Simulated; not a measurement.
## Ta wire along [110], 23 atoms a period: bands along the axis

Wanted: the relaxed geometry and the bands of the Ta wire along [110], 23 atoms a period.

Program: an electronic-structure code. Level of theory: DFT PBE, plane waves, PAW; relaxation of a wire's period; PAW set soft_1, in the first sound run; inputs show where later runs differ. Results are calculated unless marked as measured.

### Step 1. The structure

The cell holds 23 atoms: 23 Ta. Cell: a = 16.760 Å, b = 16.190 Å, c = 4.695 Å, α = 90.0°, β = 90.0°, γ = 90.0°. Vacuum lies along a and b. The structure's axis is c.

### Step 2. Relaxation of atoms and period

Band widths follow the bond lengths, so the wire is relaxed first. The atoms and the third cell vector are free; the box across stays fixed as vacuum. A Fermi-Dirac smearing is set since the result may be a metal. The pressure printed is a third of the stress's trace over the whole box, vacuum included; only the stress along the axis is relaxed.

Contents of input.yaml:

```yaml
crystal:
  lattice:
    - [16.76, 0.0, 0.0]
    - [0.0, 16.19, 0.0]
    - [0.0, 0.0, 4.6951890271]
  atoms:
    - { symbol: Ta, position: [0.301909308, 0.500011676, 0.0] }
    - { symbol: Ta, position: [0.400954654, 0.355008926, 0.0] }
    - { symbol: Ta, position: [0.5, 0.210006177, 0.0] }
    - { symbol: Ta, position: [0.5, 0.500011676, 0.0] }
    - { symbol: Ta, position: [0.599045346, 0.355008926, 0.0] }
    - { symbol: Ta, position: [0.698090692, 0.500011676, 0.0] }
    - { symbol: Ta, position: [0.202863962, 0.500011676, 0.5] }
    - { symbol: Ta, position: [0.301909308, 0.355008926, 0.5] }
    - { symbol: Ta, position: [0.301909308, 0.645014425, 0.5] }
    - { symbol: Ta, position: [0.400954654, 0.210006177, 0.5] }
    - { symbol: Ta, position: [0.400954654, 0.500011676, 0.5] }
    - { symbol: Ta, position: [0.400954654, 0.790017174, 0.5] }
    - { symbol: Ta, position: [0.5, 0.355008926, 0.5] }
    - { symbol: Ta, position: [0.5, 0.645014425, 0.5] }
    - { symbol: Ta, position: [0.599045346, 0.210006177, 0.5] }
    - { symbol: Ta, position: [0.599045346, 0.500011676, 0.5] }
    - { symbol: Ta, position: [0.599045346, 0.790017174, 0.5] }
    - { symbol: Ta, position: [0.698090692, 0.355008926, 0.5] }
    - { symbol: Ta, position: [0.698090692, 0.645014425, 0.5] }
    - { symbol: Ta, position: [0.797136038, 0.500011676, 0.5] }
    - { symbol: Ta, position: [0.400954654, 0.645014425, 0.0] }
    - { symbol: Ta, position: [0.5, 0.790017174, 0.0] }
    - { symbol: Ta, position: [0.599045346, 0.645014425, 0.0] }
kpoints:
  mp_grid: { grid: [1, 1, 18] }
scf:
  occupations: { method: fermi_dirac, width: 0.05 }
hamiltonian:
  xc: pbe
  pseudopotentials: { kind: paw, paw: { folder: soft_1 } }
relax:
  cell: { fix: [a, b, alpha, beta, gamma] }
  max_steps: 45
  f_tol: 0.03
```

The run is started by

```bash
$ dft run input.yaml --threads 4 --pin off --max-ram 16384MiB --backend cpu --events-out ev --progress --plain --runs-dir out
```

Numbers of over 12 decimals in the logs are rounded to 6 here.

Output:

```text
Engine: dft, aarch64-unknown-linux-gnu
Pseudopotentials: kind: paw
Pseudopotential: Ta, paw, valence charge 13, recommended cutoff 420 eV (normal), soft_1/Ta.paw
Functional definition: PBE
  parameter kappa = 0.804
  parameter beta = 0.066725
  exchange = pbe_x(kappa = kappa, mu = beta*pi^2/3)
  correlation = pbe_c(beta = beta)
Crystal: 23 atoms, lattice volume = 1274.013 Å³
Basis set: ecut = 420 eV, 24829 PW (Γ), exchange–correlation on 240×240×64 points (8 copies of the dense FFT grid, shifted against one another)
Bands: 180, of which v1, the nominal top of the filled ones, is band 150 counted from 1 (149 counted from 0)
Symmetry: 8 space group operations
Space group: Pmmm (ITA 47), of the structure as read, at distance tolerance 1.1e-4 Å
k-points: 10 of 18
Non-local potential: Ta, projectors of the file, l = 0: 3, l = 1: 2, l = 2: 2, l = 3: 1
PAW form: soft (Blöchl's): semilocal exchange-correlation on the pseudo side does not see the compensation charge
PAW one-centre angular grid: Ta, 590 points (default); XC on 64 Gauss nodes
Initial density: superposition of atomic densities (neutral atoms: chi_scale 0, normalization atom)
Initial wavefunctions: pseudopotential atomic-orbital guess
Functional: x = pbe(κ = 0.804, μ = 0.219515), c = pbe(β = 0.066725)
SCF iter   1: F=—  HF=-228461.059986 eV  |F-HF|=—  |Δ(HF+E_count)|=         —  Δρ=4.41e-2  dr2=3.08e2  ethr=3.10e-3  ⟨swp⟩=11.9  Hψ=8503  notcnv=0  defer=10
preconditioner: auto → LDOS  [metal: Δε(μ)=0.016 eV  Ē_g=3.986 eV  σ=0.050 eV  W_gap=0.08  n_scr=218 (ndim 8)  ℏωp=11.2 eV  f_vac=0.500  D(μ)=24.82/eV (n_scr^D=144)  β→1.0]
SCF iter   2: F=—  HF=-228457.223040 eV  |F-HF|=—  |Δ(HF+E_count)|=    3.84e0  Δρ=5.58e-2  dr2=6.52e2  ethr=3.10e-3  ⟨swp⟩=8.3  Hψ=7974  notcnv=0  defer=97
SCF iter   3: F=—  HF=-228434.291702 eV  |F-HF|=—  |Δ(HF+E_count)|=    2.29e1  Δρ=1.06e-2  dr2=1.83e0  ethr=3.10e-3  ⟨swp⟩=7.2  Hψ=5808  notcnv=0  defer=39
SCF iter   4: F=—  HF=-228434.267279 eV  |F-HF|=—  |Δ(HF+E_count)|=   2.44e-2  Δρ=3.33e-3  dr2=4.77e-1  ethr=6.12e-4  ⟨swp⟩=6.1  Hψ=4002  notcnv=0  defer=35
SCF iter   5: F=—  HF=-228434.283470 eV  |F-HF|=—  |Δ(HF+E_count)|=   1.62e-2  Δρ=1.52e-3  dr2=2.30e-1  ethr=1.60e-4  ⟨swp⟩=5.0  Hψ=3008  notcnv=0  defer=36
SCF iter   6: F=—  HF=-228434.283535 eV  |F-HF|=—  |Δ(HF+E_count)|=   6.49e-5  Δρ=6.20e-4  dr2=4.30e-2  ethr=7.68e-5  ⟨swp⟩=2.3  Hψ=2001  notcnv=0  defer=31
SCF iter   7: F=—  HF=-228434.282945 eV  |F-HF|=—  |Δ(HF+E_count)|=   5.90e-4  Δρ=1.83e-4  dr2=3.05e-3  ethr=1.44e-5  ⟨swp⟩=2.0  Hψ=2108  notcnv=0  defer=31
SCF iter   8: F=—  HF=-228434.283008 eV  |F-HF|=—  |Δ(HF+E_count)|=   6.33e-5  Δρ=5.92e-5  dr2=1.77e-4  ethr=1.02e-6  ⟨swp⟩=2.5  Hψ=2339  notcnv=0  defer=31
SCF iter   9: F=—  HF=-228434.283033 eV  |F-HF|=—  |Δ(HF+E_count)|=   2.45e-5  Δρ=2.01e-5  dr2=4.33e-5  ethr=5.92e-8  ⟨swp⟩=2.8  Hψ=2435  notcnv=0  defer=31
SCF iter  10: F=—  HF=-228434.283289 eV  |F-HF|=—  |Δ(HF+E_count)|=   2.56e-4  Δρ=6.89e-6  dr2=4.50e-6  ethr=1.45e-8  ⟨swp⟩=1.9  Hψ=2038  notcnv=0  defer=31
SCF iter  11: F=—  HF=-228434.283289 eV  |F-HF|=—  |Δ(HF+E_count)|=   6.01e-8  Δρ=2.30e-6  dr2=1.39e-7  ethr=1.50e-9  ⟨swp⟩=3.0  Hψ=2533  notcnv=0  defer=31
SCF iter  12: F=-228434.283289 eV  HF=-228434.283289 eV  |F-HF|=5.18e-9  |Δ(HF+E_count)|=   5.68e-8  Δρ=7.24e-7  dr2=1.69e-8  ethr=3.34e-11  ⟨swp⟩=6.0  Hψ=6391  notcnv=0
SCF 1 converged in 12 iterations: F = -228434.283289 eV  dr2 = 1.69e-8
  greatest PAW one-centre occupation: 0.999 electrons in one spin orbital (limit 2), on the Ta atom at site 15 (counted from 0), in its partial waves of l = 0
relax step   1: F+E_penalty+E_count = -228434.28328897 eV  Δ(F+E_penalty+E_count) = +0.000e0 eV  max|allowed force component| = 2.726e0 eV/Å  Δτ_max = 0.0000 Å  P = -5.195 GPa  Ω = 1274.013 Å³  fix = [a, b, alpha, beta, gamma]  reactions: a -4.923, b -5.279 GPa  (12 SCF iters, dr2 threshold 1.00e-7 eV, accepted)
Crystal: 23 atoms, lattice volume = 1240.205 Å³
Basis set: ecut = 420 eV, 24261 PW (Γ), exchange–correlation on 240×240×64 points (8 copies of the dense FFT grid, shifted against one another)
Initial density: handed on by an earlier stage of this run
Initial wavefunctions: those handed on with the density
iter 1 solved again at ethr=2.00e-3 eV; its pass at ethr=3.10e-3 eV (dr2=5.99e0 eV) is discarded
SCF iter   1: F=—  HF=-228438.339438 eV  |F-HF|=—  |Δ(HF+E_count)|=         —  Δρ=1.28e-2  dr2=6.00e0  ethr=2.00e-3  ⟨swp⟩=2.7  Hψ=9854  notcnv=0
preconditioner: auto → LDOS  [metal: Δε(μ)=0.004 eV  Ē_g=3.336 eV  σ=0.050 eV  W_gap=0.02  n_scr=218 (ndim 8)  ℏωp=11.3 eV  f_vac=0.533  D(μ)=22.37/eV (n_scr^D=126)  β→1.0]
SCF iter   2: F=—  HF=-228437.961895 eV  |F-HF|=—  |Δ(HF+E_count)|=   3.78e-1  Δρ=8.60e-3  dr2=4.24e0  ethr=2.00e-3  ⟨swp⟩=3.9  Hψ=3208  notcnv=0  defer=3
SCF iter   3: F=—  HF=-228437.483673 eV  |F-HF|=—  |Δ(HF+E_count)|=   4.78e-1  Δρ=1.61e-3  dr2=1.04e-1  ethr=1.42e-3  ⟨swp⟩=2.2  Hψ=2820  notcnv=0  defer=50
SCF iter   4: F=—  HF=-228437.473932 eV  |F-HF|=—  |Δ(HF+E_count)|=   9.74e-3  Δρ=4.34e-4  dr2=4.40e-3  ethr=3.49e-5  ⟨swp⟩=2.0  Hψ=2890  notcnv=0  defer=54
SCF iter   5: F=—  HF=-228437.475035 eV  |F-HF|=—  |Δ(HF+E_count)|=   1.10e-3  Δρ=1.57e-4  dr2=7.25e-4  ethr=1.47e-6  ⟨swp⟩=2.0  Hψ=2533  notcnv=0  defer=54
SCF iter   6: F=—  HF=-228437.475259 eV  |F-HF|=—  |Δ(HF+E_count)|=   2.25e-4  Δρ=5.02e-5  dr2=9.03e-5  ethr=2.43e-7  ⟨swp⟩=2.3  Hψ=2854  notcnv=0  defer=55
SCF iter   7: F=—  HF=-228437.475284 eV  |F-HF|=—  |Δ(HF+E_count)|=   2.50e-5  Δρ=1.48e-5  dr2=8.89e-6  ethr=3.02e-8  ⟨swp⟩=2.0  Hψ=2349  notcnv=0  defer=55
SCF iter   8: F=-228437.475285 eV  HF=-228437.475285 eV  |F-HF|=8.38e-7  |Δ(HF+E_count)|=   1.11e-6  Δρ=5.97e-6  dr2=1.43e-6  ethr=7.69e-10  ⟨swp⟩=5.1  Hψ=6634  notcnv=0
SCF 2 converged in 8 iterations: F = -228437.475285 eV  dr2 = 1.43e-6
  greatest PAW one-centre occupation: 0.999 electrons in one spin orbital (limit 2), on the Ta atom at site 3 (counted from 0), in its partial waves of l = 0
relax step   2: F+E_penalty+E_count = -228437.47528455 eV  Δ(F+E_penalty+E_count) = -3.192e0 eV  max|allowed force component| = 8.901e-1 eV/Å  Δτ_max = 0.1949 Å  P = -1.371 GPa  Ω = 1240.205 Å³  energy of the carried Pulay correction = +2.308e-3 eV  fix = [a, b, alpha, beta, gamma]  reactions: a -1.158, b -1.765 GPa  (8 SCF iters, dr2 threshold 2.30e-6 eV, accepted)
Crystal: 23 atoms, lattice volume = 1228.568 Å³
Basis set: ecut = 420 eV, 24005 PW (Γ), exchange–correlation on 240×240×64 points (8 copies of the dense FFT grid, shifted against one another)
[...]
relax step   7: F+E_penalty+E_count = -228437.88637787 eV  Δ(F+E_penalty+E_count) = -1.359e-2 eV  max|allowed force component| = 3.172e-2 eV/Å  Δτ_max = 0.0267 Å  P = +0.003 GPa  Ω = 1230.908 Å³  energy of the carried Pulay correction = +2.953e-3 eV  fix = [a, b, alpha, beta, gamma]  reactions: a +0.035, b -0.009 GPa  (6 SCF iters, dr2 threshold 2.30e-6 eV, accepted)
[...]
relax step   8: F+E_penalty+E_count = -228437.88674775 eV  Δ(F+E_penalty+E_count) = -3.699e-4 eV  max|allowed force component| = 3.116e-2 eV/Å  Δτ_max = 0.0065 Å  P = +0.016 GPa  Ω = 1228.835 Å³  energy of the carried Pulay correction = +3.098e-3 eV  fix = [a, b, alpha, beta, gamma]  reactions: a +0.023, b -0.031 GPa  (6 SCF iters, dr2 threshold 6.29e-8 eV, accepted)
[...]
relax step   9: F+E_penalty+E_count = -228437.88698236 eV  Δ(F+E_penalty+E_count) = -2.346e-4 eV  max|allowed force component| = 1.291e-2 eV/Å  Δτ_max = 0.0029 Å  P = -0.017 GPa  Ω = 1229.765 Å³  energy of the carried Pulay correction = +3.033e-3 eV  fix = [a, b, alpha, beta, gamma]  reactions: a -0.001, b -0.040 GPa  (6 SCF iters, dr2 threshold 6.07e-8 eV, accepted)
Initial wavefunctions: pseudopotential atomic-orbital guess (no wavefunctions were taken with the density)
iter 1 solved again at ethr=1.51e-6 eV; its pass at ethr=3.10e-3 eV (dr2=4.51e-3 eV) is discarded
SCF iter   1: F=—  HF=-228437.883917 eV  |F-HF|=—  |Δ(HF+E_count)|=         —  Δρ=4.06e-5  dr2=2.46e-6  ethr=1.51e-6  ⟨swp⟩=5.2  Hψ=13869  notcnv=0
eigensolver tolerance schedule: the retry pair's looser diagonalisation over-reported the residual by 1837.24 of it (diagonalisation noise at 8.53 of the residual, at the tolerance the schedule requests for it); recorded, not acted on — ethr = c·dr2/N_el stays at c = 1.0e-1
preconditioner: auto → LDOS  [metal: Δε(μ)=0.004 eV  Ē_g=3.309 eV  σ=0.050 eV  W_gap=0.02  n_scr=218 (ndim 8)  ℏωp=11.4 eV  f_vac=0.536  D(μ)=24.93/eV (n_scr^D=152)  β→1.0]
SCF iter   2: F=—  HF=-228437.884051 eV  |F-HF|=—  |Δ(HF+E_count)|=   1.34e-4  Δρ=3.41e-6  dr2=1.37e-7  ethr=8.21e-10  ⟨swp⟩=3.3  Hψ=4342  notcnv=0
SCF iter   3: F=—  HF=-228437.884051 eV  |F-HF|=—  |Δ(HF+E_count)|=   6.87e-9  Δρ=1.08e-6  dr2=4.55e-8  ethr=4.57e-11  ⟨swp⟩=2.2  Hψ=3160  notcnv=0
SCF iter   4: F=—  HF=-228437.884051 eV  |F-HF|=—  |Δ(HF+E_count)|=   6.17e-9  Δρ=4.10e-7  dr2=1.63e-9  ethr=1.52e-11  ⟨swp⟩=2.3  Hψ=2812  notcnv=0
SCF iter   5: F=-228437.884051 eV  HF=-228437.884051 eV  |F-HF|=8.73e-11  |Δ(HF+E_count)|=  7.28e-10  Δρ=1.03e-7  dr2=2.07e-10  ethr=1.00e-12  ⟨swp⟩=5.4  Hψ=6895  notcnv=0
SCF 10 converged in 5 iterations: F = -228437.884051 eV  dr2 = 2.07e-10
relax step  10: F+E_penalty+E_count = -228437.88405075 eV  Δ(F+E_penalty+E_count) = +2.932e-3 eV  max|allowed force component| = 1.307e-2 eV/Å  Δτ_max = 0.0000 Å  P = -0.017 GPa  Ω = 1229.765 Å³  fix = [a, b, alpha, beta, gamma]  reactions: a -0.000, b -0.039 GPa  stress off target by 1.03e-2 GPa on what of the cell is left free  SCF on the basis re-selected at this cell (its energy is not comparable with the rows above)  (5 SCF iters)
basis re-selected at this cell: Δ(F+E_penalty+E_count) = +2.932e-3 eV, ΔP = +0.000 GPa vs the last step (what re-selecting the basis moved, of the pressure what is left beyond the Pulay correction that the steps carried, after the strain that the cell walked since its last selection, with what the two solves' SCF thresholds leave and, on support functions, any second-order correction that the steps lacked; it is no m [...]
SCF converged after 5 iterations
Free energy (F): -228437.884051 eV
Harris-Foulkes:  -228437.884051 eV  (|F-HF|=8.73e-11)
Internal energy: -228437.672389 eV  (E = F + TS)
E sigma→0 (E₀):  -228437.778220 eV
Entropy (-TS):   -0.211662 eV (-9.203 meV/atom)
Fermi energy:    4.057736 eV
--- Per-component energies (eV) ---
  E_band       = -6785.292589
  E_kinetic    = 9052.949721
  E_local      = -153674.616205  (includes V_loc(G=0)·N_el)
  E_nonlocal   = -249.738689
  E_hartree    = 72899.518545
  E_xc         = -7369.222979
  E_vxc        = -5346.929744  (∫ρ·V_xc dr)
  E_paw        = -191004.367095  (= ΣΔE_a)
  E_vpaw       = -2365.998553  (= ΣTr[D̂ρ^β])
  E_aug_tail   = 0.002150  (compensation charges beyond the density's cutoff)
  E_ewald      = 41907.802164
  E_smearing   = -0.211662  (= −TS)
  E_closure    = 0.000000  (closes the sum)
  Σ components = -228437.884051   (vs F -228437.884051, Δ=0.00e0)
--- Forces (eV/Å), atoms counted from 1 ---
  atom   1  Ta     0.00625115    -0.00000000     0.00000000
  atom   2  Ta    -0.00036109    -0.00171607     0.00000000
  atom   3  Ta     0.00000000    -0.00028570     0.00000000
  atom   4  Ta    -0.00000000     0.00000000     0.00000000
  atom   5  Ta     0.00036109    -0.00171607     0.00000000
  atom   6  Ta    -0.00625115     0.00000000    -0.00000000
  atom   7  Ta    -0.01307039    -0.00000000    -0.00000000
  atom   8  Ta     0.00176655     0.00443582    -0.00000000
  atom   9  Ta     0.00176655    -0.00443582     0.00000000
  atom  10  Ta     0.00551740     0.00070454     0.00000000
  atom  11  Ta     0.00516819     0.00000000     0.00000000
  atom  12  Ta     0.00551740    -0.00070454     0.00000000
  atom  13  Ta     0.00000000    -0.00207312     0.00000000
  atom  14  Ta    -0.00000000     0.00207312    -0.00000000
  atom  15  Ta    -0.00551740     0.00070454    -0.00000000
  atom  16  Ta    -0.00516819    -0.00000000    -0.00000000
  atom  17  Ta    -0.00551740    -0.00070454    -0.00000000
  atom  18  Ta    -0.00176655     0.00443582    -0.00000000
  atom  19  Ta    -0.00176655    -0.00443582     0.00000000
  atom  20  Ta     0.01307039     0.00000000     0.00000000
  atom  21  Ta    -0.00036109     0.00171607    -0.00000000
  atom  22  Ta    -0.00000000     0.00028570    -0.00000000
  atom  23  Ta     0.00036109     0.00171607    -0.00000000
  max |Σ_I F_I| component: 2.06e-18 eV/Å
--- Stress (GPa, compression-positive) ---
       -0.000441       0.000000      -0.000000
        0.000000      -0.039132       0.000000
       -0.000000       0.000000      -0.010328
  P = ⅓ Tr σ = -0.0166 GPa (-0.166 kbar)
--- Relaxed structure (9 steps of the walk, 7 accepted, 1 SCFs on fresh bases) ---
  F+E_penalty+E_count = -228437.88405075 eV   max|allowed force component| = 1.307e-2 eV/Å   (the final SCF, on the basis selected at the relaxed cell)
  cell:  # Å, volume = 1229.7653 Å³
    - [16.76, 0, 0]
    - [0, 16.19, 0]
    - [0, 0, 4.532120]
  atoms:
    - { symbol: Ta, position: [0.302862, 0.500012, 0] }
    - { symbol: Ta, position: [0.399884, 0.351884, 0] }
    - { symbol: Ta, position: [0.5, 0.215607, 0] }
    - { symbol: Ta, position: [0.5, 0.500012, 0] }
    - { symbol: Ta, position: [0.600116, 0.351884, 0] }
    - { symbol: Ta, position: [0.697138, 0.500012, 0] }
    - { symbol: Ta, position: [0.215898, 0.500012, 0.5] }
    - { symbol: Ta, position: [0.300397, 0.364428, 0.5] }
    - { symbol: Ta, position: [0.300397, 0.635596, 0.5] }
    - { symbol: Ta, position: [0.409394, 0.225859, 0.5] }
    - { symbol: Ta, position: [0.398017, 0.500012, 0.5] }
    - { symbol: Ta, position: [0.409394, 0.774165, 0.5] }
    - { symbol: Ta, position: [0.5, 0.362299, 0.5] }
    - { symbol: Ta, position: [0.5, 0.637724, 0.5] }
    - { symbol: Ta, position: [0.590606, 0.225859, 0.5] }
    - { symbol: Ta, position: [0.601983, 0.500012, 0.5] }
    - { symbol: Ta, position: [0.590606, 0.774165, 0.5] }
    - { symbol: Ta, position: [0.699603, 0.364428, 0.5] }
    - { symbol: Ta, position: [0.699603, 0.635596, 0.5] }
    - { symbol: Ta, position: [0.784102, 0.500012, 0.5] }
    - { symbol: Ta, position: [0.399884, 0.648140, 0] }
    - { symbol: Ta, position: [0.5, 0.784416, 0] }
    - { symbol: Ta, position: [0.600116, 0.648140, 0] }
```

The job ended after 7.4 min (4 threads of Arm Neoverse V2, shared host; peak memory 5.2 GiB).

(Part 1 of 2 ends here.)

[Logs are printed without paths, hosts, clocks, repeated set-up lines and the standing remarks that a program may print on its own settings, such as how far it seeks lower states.]

[Hosts, paths, dates, database ids (printed as entryN), source tags and the programs' standing remarks are cut or masked in the printed files.]
